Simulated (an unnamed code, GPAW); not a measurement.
# Cutoff, mesh and smearing for a 2-layer slab of Li(111)

How do cutoff, mesh, smearing and the dipole layer change the work function of a 2-layer slab of Li(111)?

Calculated with GPAW 26.7.0 and the unnamed code; unnamed-code plane waves; slab in vacuum with a dipole correction, relaxation; PAW set soft_1, in the first sound run; inputs show where later runs differ.

Report form: the programs' logs are mostly left out.

**1. The starting structure**

The cell holds 2 atoms: 2 Li. Its edges and angles: a = 4.936 Å, b = 4.936 Å, c = 17.007 Å, α = 90.0°, β = 90.0°, γ = 60.0°. Vacuum lies along c.

**2. Relaxing the atoms**

Forces are removed first; all later runs use this geometry. The lowest 1 atoms are held at bulk positions and keep their forces.

input.yaml

```yaml
crystal:
  lattice:
    - [4.9356053327, 0.0, 0.0]
    - [2.4678026663, 4.2743596012, 0.0]
    - [0.0, 0.0, 17.0074762197]
  atoms:
    - { symbol: Li, position: [0.6666666667, 0.6666666667, 0.4703813721] }
    - { symbol: Li, position: [0.0, 0.0, 0.5296186279] }
kpoints:
  mp_grid: { grid: [8, 8, 1] }
hamiltonian:
  xc: pbe
  pseudopotentials: { kind: paw, paw: { folder: soft_1 } }
scf:
  occupations: { method: fermi_dirac, width: 0.1 }
efield:
  axis: 3
  dipole_correction: true
  ramp_width: 0.05
relax:
  f_tol: 0.02
  max_steps: 60
  constraints: [{ sites: [0] }]
output:
  write_potential: true
  write_density: true
  volumetric_format: npy
```

Started as:

```
> dft run input.yaml --threads 4 --pin off --max-ram 8192MiB --backend cpu --events-out ev --progress --plain --runs-dir out
```

Wall time 7.7 s (4 threads of Intel Xeon Platinum 8488C (Sapphire Rapids), shared host); peak memory 0.57 GiB; 8 s of CPU time.

The steps of the relaxation:

```csv
step,energy less that of the first step (eV),largest force component (eV/Å)
1,0.0000,0.1529
2,-0.0234,0.0828
3,-0.0311,0.0064
4,-0.0311,0.0064
```

Forces are held to the 6 operations that the run works with; a distortion that breaks them can't arise in this run.

The atoms that moved most (Å):

```csv
atom,dx,dy,dz,length
Li2,0.000,0.000,0.390,0.390
```

Final coordinates:

```
Li
1.0
     4.93561    0.00000    0.00000
     2.46780    4.27436    0.00000
     0.00000    0.00000   17.00748
Li
2
Direct
  0.66667 0.66667 0.47038
  0.00000 0.00000 0.55255
```

This step gave:

```
free energy             : -407.9057 eV
smearing term TS        : 0.04002 eV
symmetry operations     : 6
upper work function     : 2.614 eV
lower work function     : 2.614 eV
dipole along the normal : -4.39e-6 e·Å
dipole field            : -2.21e-6 V/Å
vacuum level above      : 0.5283 eV
vacuum level below      : 0.5283 eV
```

The electrostatic potential energy of an electron (with the applied field's), less the Fermi level, planar mean by z:

```csv
z (Å),"electrostatic potential energy of an electron (with the applied field's), less the Fermi level, planar mean (eV)"
0.0,2.61
0.5,2.61
1.0,2.61
1.5,2.61
2.0,2.61
2.5,2.61
3.0,2.61
3.5,2.61
4.0,2.61
4.5,2.61
5.0,2.60
5.5,2.57
6.0,2.49
6.5,2.29
7.0,1.85
7.5,0.677
8.0,-0.667
8.5,0.217
9.0,-0.0483
9.5,-0.592
10.0,1.03
10.5,1.97
11.0,2.35
11.5,2.51
12.0,2.57
12.5,2.60
13.0,2.61
13.5,2.61
14.0,2.61
14.5,2.61
15.0,2.61
15.5,2.61
16.0,2.61
16.5,2.61
```

Valence density, planar mean against z:

```csv
z (Å),"valence density, planar mean (e/Å³)"
3.0,7.6e-6
3.5,2.0e-5
4.0,5.6e-5
4.5,1.5e-4
5.0,3.9e-4
5.5,9.9e-4
6.0,0.00240
6.5,0.00541
7.0,0.0110
7.5,0.0326
8.0,0.184
8.5,0.0476
9.0,0.0718
9.5,0.174
10.0,0.0226
10.5,0.00954
11.0,0.00463
11.5,0.00201
12.0,8.2e-4
12.5,3.2e-4
13.0,1.2e-4
13.5,4.6e-5
14.0,1.7e-5
```

The relaxation lowered the energy of the cell by 0.0311 eV.

**3. The slab's potential**

The work function is the vacuum plateau of the electrostatic potential less the Fermi level; a dipole layer lets the two faces have plateaus of their own.

This step: GPAW, PAW setups; slab in vacuum (GPAW 26.7.0).

run.py

```python
import json
import numpy as np
from ase import Atoms
from gpaw import GPAW, PW

slab = Atoms(
    ['Li', 'Li'],
    positions=[
        [4.93561, 2.84957, 8.00000],
        [-0.00000, 0.00000, 9.39748]],
    cell=[[4.93561, 0.0, 0.0], [2.4678, 4.27436, 0.0], [0.0, 0.0, 17.00748]],
    pbc=[True, True, False])

slab.calc = GPAW(mode=PW(400), xc='PBE', kpts={'size': (8, 8, 1), 'gamma': True},
                 occupations={'name': 'fermi-dirac', 'width': 0.1}, nbands='300%',
                 convergence={'density': 1e-05}, maxiter=200,
                 poissonsolver={'dipolelayer': 'xy'},
                 symmetry={'tolerance': 1e-3}, txt='slab.txt')
result = {}
energy = slab.get_potential_energy()
fermi = slab.calc.get_fermi_level()
v = slab.calc.get_electrostatic_potential().mean((0, 1)) - fermi
n = slab.calc.get_pseudo_density().mean((0, 1))
L = slab.cell[2, 2]
z = np.arange(len(v)) * L / len(v)
low, high = slab.positions[:, 2].min(), slab.positions[:, 2].max()
below, above = np.interp([low - 5.8, high + 5.8], z, v)
slopes = [np.interp(x, z, np.gradient(v, z)) for x in (low - 5.8, high + 5.8)]
eps = np.array([[slab.calc.get_eigenvalues(k, s) for k in range(len(slab.calc.get_ibz_k_points()))]
                for s in range(slab.calc.get_number_of_spins())]) - fermi
top, bottom = eps[eps < 0].max(), eps[eps > 0].min()
dipole = slab.get_dipole_moment()[2]
print(f'energy {energy:.4f} eV, Fermi level {fermi:.4f} eV, dipole {dipole:.5f} e A')
print(f'potential 5.8 A off the faces, from the Fermi level: lower {below:.4f} eV, upper {above:.4f} eV')
print(f'slope of the potential there: lower {slopes[0]:.5f}, upper {slopes[1]:.5f} eV/A')
print(f'nearest levels on the mesh: {top:.4f} and {bottom:.4f} eV')
print('magnetic moment', round(slab.get_magnetic_moment(), 3))
result.update(energy=energy, fermi=fermi, dipole=dipole, below=below, above=above, slopes=slopes, edges=[top, bottom],
              z=z.tolist(), v=v.tolist(), n=n.tolist(), positions=slab.positions.tolist(),
              forces=slab.get_forces(apply_constraint=False).tolist(), moments=slab.get_magnetic_moments().tolist())
json.dump(result, open('result.json', 'w'))
```

Started as:

```
> OMP_NUM_THREADS=1 OPENBLAS_NUM_THREADS=1 python run.py
```

Numbers from this step:

- dipole along the normal: 2.87e-5 e·Å
- levels nearest the Fermi level on the mesh: -0.1830, 0.07633 eV from the Fermi level
- upper work function: 2.611 eV
- lower work function: 2.611 eV

Electrostatic potential energy of an electron (without an applied field's), less the Fermi level, planar mean against z:

```csv
z (Å),"electrostatic potential energy of an electron (without an applied field's), less the Fermi level, planar mean (eV)"
0,2.61
1,2.61
2,2.61
3,2.61
4,2.61
5,2.59
6,2.48
7,1.84
8,-0.120
9,0.304
10,1.15
11,2.35
12,2.57
13,2.61
14,2.61
15,2.61
16,2.61
```

Table of pseudo valence density, planar mean by z:

```csv
z (Å),"pseudo valence density, planar mean (e/Å³)"
2,9.9e-7
3,7.7e-6
4,5.6e-5
5,4.0e-4
6,0.00242
7,0.0109
8,0.0225
9,0.0335
10,0.0184
11,0.00465
12,8.3e-4
13,1.2e-4
14,1.7e-5
15,2.3e-6
```

The potential is flat to 1.5e-4 eV/Å where it is read, so the vacuum is wide enough. The geometry is the other program's minimum; here the largest force on a free atom is 0.0080 eV/Å.

**4. Cutoff 200**

The cutoff limits how sharply the smooth valence waves can vary, which tells mostly near the atoms.

Changes to run.py since step 3:

```diff
@@ -13,3 +13,3 @@
 
-slab.calc = GPAW(mode=PW(400), xc='PBE', kpts={'size': (8, 8, 1), 'gamma': True},
+slab.calc = GPAW(mode=PW(200), xc='PBE', kpts={'size': (8, 8, 1), 'gamma': True},
                  occupations={'name': 'fermi-dirac', 'width': 0.1}, nbands='300%',
```

The run finished. A setting was moved off its sound value on purpose, so it serves as a test and not as the result.

The fault put into the input: a cutoff under that of the base run: the energy of the cell lies 0.0012 eV from the base value (ecut = 200).

The two runs compared:

```csv
quantity,this run,sound run,difference
upper work function (eV),2.6108,2.6114,-6.4e-4
lower work function (eV),2.6108,2.6114,-6.4e-4
```

**5. Cutoff 300**

Changes to run.py since step 4:

```diff
@@ -13,3 +13,3 @@
 
-slab.calc = GPAW(mode=PW(200), xc='PBE', kpts={'size': (8, 8, 1), 'gamma': True},
+slab.calc = GPAW(mode=PW(300), xc='PBE', kpts={'size': (8, 8, 1), 'gamma': True},
                  occupations={'name': 'fermi-dirac', 'width': 0.1}, nbands='300%',
```

The run finished. A setting was moved off its sound value on purpose, so it serves as a test and not as the result.

The fault put into the input: a cutoff under that of the base run: the energy of the cell lies 1.6e-4 eV from the base value (ecut = 300).

The two runs compared:

```csv
quantity,this run,sound run,difference
upper work function (eV),2.6113,2.6114,-1.3e-4
lower work function (eV),2.6113,2.6114,-1.0e-4
```

**6. Cutoff 700: ecut = 700**

Changes to run.py since step 5:

```diff
@@ -13,3 +13,3 @@
 
-slab.calc = GPAW(mode=PW(300), xc='PBE', kpts={'size': (8, 8, 1), 'gamma': True},
+slab.calc = GPAW(mode=PW(700), xc='PBE', kpts={'size': (8, 8, 1), 'gamma': True},
                  occupations={'name': 'fermi-dirac', 'width': 0.1}, nbands='300%',
```

Numbers from this step:

| Item | Value |
| --- | --- |
| dipole along the normal | 2.82e-5 e·Å |
| levels nearest the Fermi level on the mesh | -0.1829, 0.07633 eV from the Fermi level |
| upper work function | 2.612 eV |
| lower work function | 2.612 eV |

Table of electrostatic potential energy of an electron (without an applied field's), less the Fermi level, planar mean by z:

z (Å), electrostatic potential energy of an electron (without an applied field's), less the Fermi level, planar mean (eV) and a bar from the least value:
```
      0.0       2.61 ##############################
      0.5       2.61 ##############################
      1.0       2.61 ##############################
      1.5       2.61 ##############################
      2.0       2.61 ##############################
      2.5       2.61 ##############################
      3.0       2.61 ##############################
      3.5       2.61 ##############################
      4.0       2.61 ##############################
      4.5       2.60 ##############################
      5.0       2.59 ##############################
      5.5       2.56 #############################
      6.0       2.48 #############################
      6.5       2.29 ##########################
      7.0       1.84 ######################
      7.5       0.90 ###########
      8.0      -0.12 
      8.5       0.45 ######
      9.0       0.31 #####
      9.5      -0.04 #
     10.0       1.15 ##############
     10.5       1.97 #######################
     11.0       2.35 ###########################
     11.5       2.51 #############################
     12.0       2.57 ##############################
     12.5       2.60 ##############################
     13.0       2.61 ##############################
     13.5       2.61 ##############################
     14.0       2.61 ##############################
     14.5       2.61 ##############################
     15.0       2.61 ##############################
     15.5       2.61 ##############################
     16.0       2.61 ##############################
     16.5       2.61 ##############################
```

Pseudo valence density, planar mean against z:

```csv
z (Å),"pseudo valence density, planar mean (e/Å³)"
0.00,5.7e-8
0.49,6.8e-8
0.97,1.4e-7
1.30,2.5e-7
1.78,6.5e-7
2.27,1.7e-6
2.75,4.6e-6
3.24,1.2e-5
3.56,2.3e-5
4.05,6.2e-5
4.54,1.6e-4
5.02,4.0e-4
5.51,1.0e-3
5.99,0.00237
6.32,0.00406
6.80,0.00837
7.29,0.0161
7.77,0.0215
8.26,0.0299
8.58,0.0366
9.07,0.0322
9.56,0.0211
10.04,0.0175
10.53,0.00916
10.85,0.00579
11.34,0.00265
11.82,0.00112
12.31,4.6e-4
12.80,1.8e-4
13.28,7.0e-5
13.61,3.7e-5
14.09,1.4e-5
14.58,5.2e-6
15.06,2.0e-6
15.55,7.5e-7
15.87,4.0e-7
16.36,1.5e-7
16.85,7.4e-8
```

The upper face's work function is 2.612 eV, against 2.611 eV in the first plane-wave PBE run at this geometry.

**7. K mesh 3×3**

The mesh in the plane samples the bands: a metal's Fermi level needs it dense, and band edges must lie on it.

Changes to run.py since step 6:

```diff
@@ -13,3 +13,3 @@
 
-slab.calc = GPAW(mode=PW(700), xc='PBE', kpts={'size': (8, 8, 1), 'gamma': True},
+slab.calc = GPAW(mode=PW(400), xc='PBE', kpts={'size': (3, 3, 1), 'gamma': True},
                  occupations={'name': 'fermi-dirac', 'width': 0.1}, nbands='300%',
```

The run finished with changed settings (kpts = [3, 3]); it serves as a test.

Side by side:

```csv
quantity,this run,sound run,difference
upper work function (eV),2.6031,2.6114,-0.00827
lower work function (eV),2.6032,2.6114,-0.00828
```

**8. K mesh 5×5**

Changes to run.py since step 7:

```diff
@@ -13,3 +13,3 @@
 
-slab.calc = GPAW(mode=PW(400), xc='PBE', kpts={'size': (3, 3, 1), 'gamma': True},
+slab.calc = GPAW(mode=PW(400), xc='PBE', kpts={'size': (5, 5, 1), 'gamma': True},
                  occupations={'name': 'fermi-dirac', 'width': 0.1}, nbands='300%',
```

The run finished with changed settings (kpts = [5, 5]); it serves as a test.

The two runs compared:

```csv
quantity,this run,sound run,difference
upper work function (eV),2.6102,2.6114,-0.00121
lower work function (eV),2.6102,2.6114,-0.00121
```

**9. K mesh 12×12: kpts = [12, 12]**

Changes to run.py since step 8:

```diff
@@ -13,3 +13,3 @@
 
-slab.calc = GPAW(mode=PW(400), xc='PBE', kpts={'size': (5, 5, 1), 'gamma': True},
+slab.calc = GPAW(mode=PW(400), xc='PBE', kpts={'size': (12, 12, 1), 'gamma': True},
                  occupations={'name': 'fermi-dirac', 'width': 0.1}, nbands='300%',
```

Numbers from this step:

```
dipole along the normal                    : 2.88e-5 e·Å
levels nearest the Fermi level on the mesh : -0.04231, 0.007685 eV from the Fermi level
upper work function                        : 2.644 eV
lower work function                        : 2.644 eV
```

[end of part 1 of 2]

[Logs are printed without paths, hosts, clocks, repeated set-up lines and the standing remarks that a program may print on its own settings, such as how far it seeks lower states.]

[Hosts, paths, dates, database ids (printed as entryN), source tags and the programs' standing remarks are cut or masked in the printed files.]
